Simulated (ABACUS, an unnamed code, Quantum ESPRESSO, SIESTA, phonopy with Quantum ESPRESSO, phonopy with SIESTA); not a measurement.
# Rb3TeI (Pm-3m): frozen phonons in the unit cell

Wanted: relaxed cell and Γ modes of Rb3TeI (Pm-3m), from more than one program.

Calculated with Quantum ESPRESSO 7.5; DFT LDA, plane waves, GBRV ultrasoft pseudopotentials (first level).

The structure was built from a prototype and need not be the compound's stable phase.

### 1. Set-up

It takes space group Pm-3m (No. 221, cubic). Conventional cell: a = 7.087 Å, b = 7.087 Å, c = 7.087 Å, α = 90.00°, β = 90.00°, γ = 90.00°. Nearest to Te lie 6 Rb at 3.54 Å. Nearest to Rb lie 2 Te at 3.54 Å. Farther neighbours and most contacts between anions are not listed.

Coordinates:

```cif
data_structure
_symmetry_space_group_name_H-M 'P 1'
_symmetry_Int_Tables_number 1
_cell_length_a 7.0870
_cell_length_b 7.0870
_cell_length_c 7.0870
_cell_angle_alpha 90.000
_cell_angle_beta 90.000
_cell_angle_gamma 90.000
_cell_volume 355.95
loop_
_atom_site_label
_atom_site_type_symbol
_atom_site_fract_x
_atom_site_fract_y
_atom_site_fract_z
_atom_site_occupancy
I1 I 0.00000 0.00000 0.00000 1
Te2 Te 0.50000 0.50000 0.50000 1
Rb3 Rb 0.50000 0.50000 0.00000 1
Rb4 Rb 0.50000 0.00000 0.50000 1
Rb5 Rb 0.00000 0.50000 0.50000 1
```

### 2. A first look

A cheap run with smearing and empty bands tells whether the crystal has a gap, which sets the smearing width and the k meshes later on.

This step: DFT LDA, scalar-relativistic, plane waves, PAW; PAW set soft_1 (unnamed code).

input.yaml reads:

```yaml
crystal:
  lattice:
    - [7.087, 0.0, 0.0]
    - [0.0, 7.087, 0.0]
    - [0.0, 0.0, 7.087]
  atoms:
    - { symbol: I, position: [0.0, 0.0, 0.0] }
    - { symbol: Te, position: [0.5, 0.5, 0.5] }
    - { symbol: Rb, position: [0.5, 0.5, 0.0] }
    - { symbol: Rb, position: [0.5, 0.0, 0.5] }
    - { symbol: Rb, position: [0.0, 0.5, 0.5] }
kpoints:
  mp_grid: { grid: [4, 4, 4] }
hamiltonian:
  xc: lda
  pseudopotentials: { kind: paw, paw: { folder: soft_1 }, xc_functional: pbe }
scf:
  occupations: { method: gaussian, width: 0.1 }
output:
  forces: true
  stress: true
  eigenvalues: true
```

The run is started by

```bash
$ dft run input.yaml --threads 2 --pin off --max-ram 5120MiB --backend cpu --events-out ev --progress --plain --runs-dir out
```

Numbers of over 12 decimals in the logs are rounded to 6 here.

Output:

```text
Engine: dft, x86_64-unknown-linux-gnu
Pseudopotentials: kind: paw
Pseudopotential: I, paw, valence charge 17, recommended cutoff 420 eV (normal), soft_1/I.paw
Pseudopotential: Te, paw, valence charge 16, recommended cutoff 420 eV (normal), soft_1/Te.paw
Pseudopotential: Rb, paw, valence charge 9, recommended cutoff 420 eV (normal), soft_1/Rb.paw
Functional definition: SPW92
  exchange = slater_x
  correlation = pw_c
Crystal: 5 atoms, lattice volume = 355.949 Å³
Basis set: ecut = 420 eV, 6979 PW (Γ)
Bands: 36, of which v1, the nominal top of the filled ones, is band 30 counted from 1 (29 counted from 0)
Symmetry: 48 space group operations
Space group: Pm-3m (ITA 221), of the structure as read, at distance tolerance 7.1e-5 Å
k-points: 10 of 64
Non-local potential: I, projectors of the file, l = 0: 2, l = 1: 2, l = 2: 2, l = 3: 1
Non-local potential: Te, projectors of the file, l = 0: 2, l = 1: 2, l = 2: 2, l = 3: 1
[...]
--- Forces (eV/Å), atoms counted from 1 ---
  atom   1  I     -0.00000000     0.00000000    -0.00000000
  atom   2  Te     0.00000000    -0.00000000     0.00000000
  atom   3  Rb    -0.00000000    -0.00000000     0.00000000
  atom   4  Rb    -0.00000000     0.00000000     0.00000000
  atom   5  Rb     0.00000000     0.00000000    -0.00000000
  max |Σ_I F_I| component: 6.28e-30 eV/Å
--- Stress (GPa, compression-positive) ---
       -1.167428       0.000000       0.000000
        0.000000      -1.167428       0.000000
        0.000000       0.000000      -1.167428
  P = ⅓ Tr σ = -1.1674 GPa (-11.674 kbar)
--- Band table (eV; the first three rows and the last of 10) ---
  k-point 0: bands = [... 26 lower, -0.1405, 0.9992, 0.9992, 0.9992, 2.3383, 4.1198, 4.1198, 4.8363, ... 1 higher]
  k-point 1: bands = [... 26 lower, -0.1389, 0.6307, 0.9646, 0.9646, 2.7605, 4.1965, 4.3666, 4.9463, ... 1 higher]
  k-point 2: bands = [... 26 lower, -0.1371, 0.3371, 0.9310, 0.9310, 3.5961, 3.5976, 4.8688, 5.1013, ... 1 higher]
  k-point 9: bands = [... 26 lower, -0.1934, 0.2777, 0.2777, 0.2777, 4.6683, 4.6683, 4.6683, 4.7526, ... 1 higher]
[key lines of the parts left out:]
SCF converged after 10 iterations
Free energy (F): -23700.087794 eV
Fermi energy:    1.672936 eV
```

It took 3.5 s on 2 threads of Intel Xeon 6975P-C (Granite Rapids), shared host; peak memory 0.59 GiB.

Worked out from the results:

- pressure: -1.167 GPa
- gap on the k-mesh: 1.339 eV
- volume per atom: 71.19 Å³

A gap of 1.3 eV opens on this mesh, so the crystal is taken as an insulator; the start stands at -1.2 GPa.

### 3. The level's own cell, ABACUS LDA

A level has its own equilibrium cell, which is sought here; levels that aren't relaxed below take the first one's cell. Plane waves with PseudoDojo NC potentials: the basis doesn't move with the atoms and converges with the cutoff.

This step: DFT LDA, scalar-relativistic, plane waves, PseudoDojo norm-conserving pseudopotentials (ABACUS 3.10.1).

relax.py reads:

```python
import os
import numpy as np
from ase.io import read, write
import re
import subprocess
from ase.calculators.calculator import Calculator, all_changes
from ase.data import atomic_masses, atomic_numbers
from ase.units import Bohr, GPa
from ase.constraints import FixSymmetry
from ase.optimize import BFGS
from ase.filters import FrechetCellFilter

INPUT = """INPUT_PARAMETERS
calculation scf
basis_type pw
dft_functional lda
ecutwfc 86.0
pseudo_dir ../pseudo
smearing_method gauss
smearing_sigma 0.002
scf_thr 1e-10
scf_nmax 200
mixing_type broyden
mixing_beta 0.5
symmetry 1
cal_force 1
cal_stress 1
"""
KPT = "K_POINTS\n0\nGamma\n4 4 4 0 0 0\n"


class Abacus(Calculator):
    implemented_properties = ['energy', 'free_energy', 'forces', 'stress']

    def calculate(self, atoms=None, properties=None, system_changes=all_changes):
        super().calculate(atoms, properties, system_changes)
        a, d = self.atoms, self.directory
        elements = list(dict.fromkeys(a.symbols))
        stru = 'ATOMIC_SPECIES\n' + ''.join(f'{e} {atomic_masses[atomic_numbers[e]]:.4f} {e}.upf\n' for e in elements)
        stru += f'\nLATTICE_CONSTANT\n{1 / Bohr:.10f}\n\nLATTICE_VECTORS\n' + ''.join('%.10f %.10f %.10f\n' % tuple(v) for v in a.cell)
        stru += '\nATOMIC_POSITIONS\nDirect\n'
        for e in elements:
            x = a.get_scaled_positions(wrap=False)[a.symbols == e]
            stru += f'\n{e}\n0.0\n{len(x)}\n' + ''.join('%.10f %.10f %.10f 1 1 1\n' % tuple(v) for v in x)
        os.makedirs(d, exist_ok=True)
        for name, text in (('INPUT', INPUT), ('KPT', KPT), ('STRU', stru)):
            open(f'{d}/{name}', 'w').write(text)
        subprocess.run('abacus > abacus.out', shell=True, cwd=d, check=True)
        log = open(f'{d}/OUT.ABACUS/running_scf.log').read()
        if 'convergence has not been achieved' in log:
            raise RuntimeError('SCF not converged')
        rows = lambda head, n, k: np.array([l.split()[-3:] for l in log.split(head)[-1].split('\n') if len(l.split()) == k and re.search(r'\d\.\d', l)][:n], float)
        self.results['energy'] = self.results['free_energy'] = float(re.findall(r'!FINAL_ETOT_IS\s+(\S+)', log)[-1])
        self.results['forces'] = rows('TOTAL-FORCE (eV/Angstrom)', len(a), 4)
        if 'TOTAL-STRESS' in log:
            self.results['stress'] = -rows('TOTAL-STRESS (KBAR)', 3, 3).flat[[0, 4, 8, 5, 2, 1]] * 0.1 * GPa


def calculator(label):
    return Abacus(directory=label)

atoms = read('POSCAR')
atoms.set_constraint(FixSymmetry(atoms, symprec=1e-3))
atoms.calc = calculator('relax')
opt = BFGS(FrechetCellFilter(atoms), trajectory='relax.traj')
if not opt.run(fmax=0.002, steps=80):
    raise RuntimeError('relaxation not converged')
print('cell', atoms.cell.cellpar().round(4), 'volume per atom', round(atoms.get_volume() / len(atoms), 4))
```

POSCAR reads:

```
I  Te Rb
 1.0000000000000000
     7.0869999999999997    0.0000000000000000    0.0000000000000000
     0.0000000000000000    7.0869999999999997    0.0000000000000000
     0.0000000000000000    0.0000000000000000    7.0869999999999997
 I   Te  Rb 
   1   1   3
Direct
  0.0000000000000000  0.0000000000000000  0.0000000000000000
  0.5000000000000000  0.5000000000000000  0.5000000000000000
  0.5000000000000000  0.5000000000000000  0.0000000000000000
  0.5000000000000000  0.0000000000000000  0.5000000000000000
  0.0000000000000000  0.5000000000000000  0.5000000000000000
```

The run is started by

```bash
$ OMP_NUM_THREADS=2 python relax.py
```

Output:

```text
Info: Local MPI proc number: 1,OpenMP thread number: 2,Total thread number: 2,Local thread limit: 48
```

The run was cut off at its time limit.

The time allotted to this level ran out, so this level gives no phonons.

### 4. Relaxing the cell, Quantum ESPRESSO LDA

A level has its own equilibrium cell, which is sought here; levels that aren't relaxed below take the first one's cell. Plane waves with GBRV ultrasoft potentials: the basis doesn't move with the atoms and converges with the cutoff.

This step: DFT LDA, plane waves, GBRV ultrasoft pseudopotentials (Quantum ESPRESSO 7.5).

relax.py reads:

```python
import os
import numpy as np
from ase.io import read, write
from ase.calculators.espresso import Espresso, EspressoProfile
from ase.constraints import FixSymmetry
from ase.optimize import BFGS
from ase.filters import FrechetCellFilter

def calculator(label):
    return Espresso(profile=EspressoProfile(command='mpirun -n 2 pw.x -nk 2', pseudo_dir=os.path.abspath('pseudo')), directory=label,
                    pseudopotentials={'I': 'I.upf', 'Te': 'Te.upf', 'Rb': 'Rb.upf'}, kpts=(4, 4, 4),
                    input_data=dict(ecutwfc=54.0, ecutrho=324.0, occupations='smearing', smearing='gaussian', degauss=0.002, conv_thr=1e-10,
                                    mixing_beta=0.7, electron_maxstep=200, tprnfor=True, tstress=True))

atoms = read('POSCAR')
atoms.set_constraint(FixSymmetry(atoms, symprec=1e-3))
atoms.calc = calculator('relax')
opt = BFGS(FrechetCellFilter(atoms), trajectory='relax.traj')
if not opt.run(fmax=0.002, steps=80):
    raise RuntimeError('relaxation not converged')
print('cell', atoms.cell.cellpar().round(4), 'volume per atom', round(atoms.get_volume() / len(atoms), 4))
```

POSCAR is that of step 3.

The run is started by

```bash
$ python relax.py
```

Output:

```text
[clock times left out]
Step          Energy          fmax
BFGS:    0    -3419.913716        0.523822
BFGS:    1    -3419.925361        0.514057
BFGS:    2    -3420.143726        0.201532
BFGS:    3    -3420.171404        0.061267
BFGS:    4    -3420.174088        0.004840
BFGS:    5    -3420.174104        0.000109
cell [ 6.6628  6.6628  6.6628 90.     90.     90.    ] volume per atom 59.1571
```

Relaxation path:

| step | energy less that of the first step (eV) | volume (Å³) |
| --- | --- | --- |
| 1 | 0.0000 | 355.95 |
| 2 | -0.0116 | 354.35 |
| 3 | -0.2300 | 314.28 |
| 4 | -0.2577 | 290.88 |
| 5 | -0.2604 | 296.18 |
| 6 | -0.2604 | 295.79 |

| conventional cell, symmetrised | before | after | change |
| --- | --- | --- | --- |
| a (Å) | 7.087 | 6.663 | -6.0 % |
| b (Å) | 7.087 | 6.663 | -6.0 % |
| c (Å) | 7.087 | 6.663 | -6.0 % |
| volume (Å³/atom) | 71.19 | 59.16 | -16.9 % |

The relaxed structure:

```cif
data_structure
_symmetry_space_group_name_H-M 'P 1'
_symmetry_Int_Tables_number 1
_cell_length_a 6.6628
_cell_length_b 6.6628
_cell_length_c 6.6628
_cell_angle_alpha 90.000
_cell_angle_beta 90.000
_cell_angle_gamma 90.000
_cell_volume 295.79
loop_
_atom_site_label
_atom_site_type_symbol
_atom_site_fract_x
_atom_site_fract_y
_atom_site_fract_z
_atom_site_occupancy
I1 I 0.00000 0.00000 0.00000 1
Te2 Te 0.50000 0.50000 0.50000 1
Rb3 Rb 0.50000 0.50000 0.00000 1
Rb4 Rb 0.50000 0.00000 0.50000 1
Rb5 Rb 0.00000 0.50000 0.50000 1
```

Worked out from the results:

```
volume per atom : 59.16 Å³
```

The cutoff is raised for this step, since the stress converges more slowly than the forces and a low one would shrink the cell.

### 5. Forces on displaced atoms, Quantum ESPRESSO LDA (own cell)

At the zone centre all cells move alike, so single atoms of the unit cell are moved, by 0.02 Å along the few directions that symmetry leaves unlike.

forces.py reads:

```python
import os
import numpy as np
from ase.io import read, write
from ase.calculators.espresso import Espresso, EspressoProfile
from glob import glob

def calculator(label):
    return Espresso(profile=EspressoProfile(command='mpirun -n 2 pw.x -nk 2', pseudo_dir=os.path.abspath('pseudo')), directory=label,
                    pseudopotentials={'I': 'I.upf', 'Te': 'Te.upf', 'Rb': 'Rb.upf'}, kpts=(4, 4, 4),
                    input_data=dict(ecutwfc=40.0, ecutrho=240.0, occupations='smearing', smearing='gaussian', degauss=0.002, conv_thr=1e-10,
                                    mixing_beta=0.7, electron_maxstep=200, tprnfor=True, tstress=False))

forces = []
for name in sorted(glob('POSCAR-*')):
    atoms = read(name, format='vasp')
    atoms.calc = calculator(name.replace('POSCAR', 'disp'))
    forces.append(atoms.get_forces())
    print(name, 'energy', round(atoms.get_potential_energy(), 6), 'eV  largest force', round(float(abs(forces[-1]).max()), 5), 'eV/A', flush=True)
np.save('forces.npy', np.array(forces))
```

POSCAR reads:

```
I  Te Rb
 1.0000000000000000
     6.6628321999999995    0.0000000000000000    0.0000000000000000
     0.0000000000000000    6.6628321999999995    0.0000000000000000
     0.0000000000000000    0.0000000000000000    6.6628321999999995
 I   Te  Rb 
   1   1   3
Direct
  0.0000000000000000  0.0000000000000000  0.0000000000000000
  0.5000000000000000  0.5000000000000000  0.5000000000000000
  0.5000000000000000  0.5000000000000000  0.0000000000000000
  0.5000000000000000  0.0000000000000000  0.5000000000000000
  0.0000000000000000  0.5000000000000000  0.5000000000000000
```

displace.py reads:

```python
import phonopy
from phonopy.interface.calculator import read_crystal_structure, write_supercells_with_displacements

cell, info = read_crystal_structure('POSCAR', interface_mode='vasp')
ph = phonopy.Phonopy(cell, supercell_matrix=[1, 1, 1], primitive_matrix='P')
ph.generate_displacements(distance=0.02)
write_supercells_with_displacements('vasp', ph.supercell, ph.supercells_with_displacements)
ph.save('phonopy_disp.yaml')
print(len(ph.supercells_with_displacements), 'displaced supercells of', len(ph.supercell), 'atoms')
```

The run is started by

```bash
$ python displace.py
$ python forces.py
```

Output:

```text
POSCAR-001 energy -3420.173665 eV  largest force 0.00625 eV/A
POSCAR-002 energy -3420.172934 eV  largest force 0.06931 eV/A
POSCAR-003 energy -3420.173176 eV  largest force 0.05868 eV/A
```

The largest force components lie between 0.0063 and 0.069 eV/Å. The forces are taken at 40 Ry, well under the cutoff of the relaxation, so they carry a larger basis error.

[end of part 1 of 3]

[Host names and launcher messages were left out of these logs when they were recorded.]

[Logs are printed without paths, hosts, clocks, repeated set-up lines and the standing remarks that a program may print on its own settings, such as how far it seeks lower states.]

[Hosts, paths, dates, database ids (printed as entryN), source tags and the programs' standing remarks are cut or masked in the printed files.]
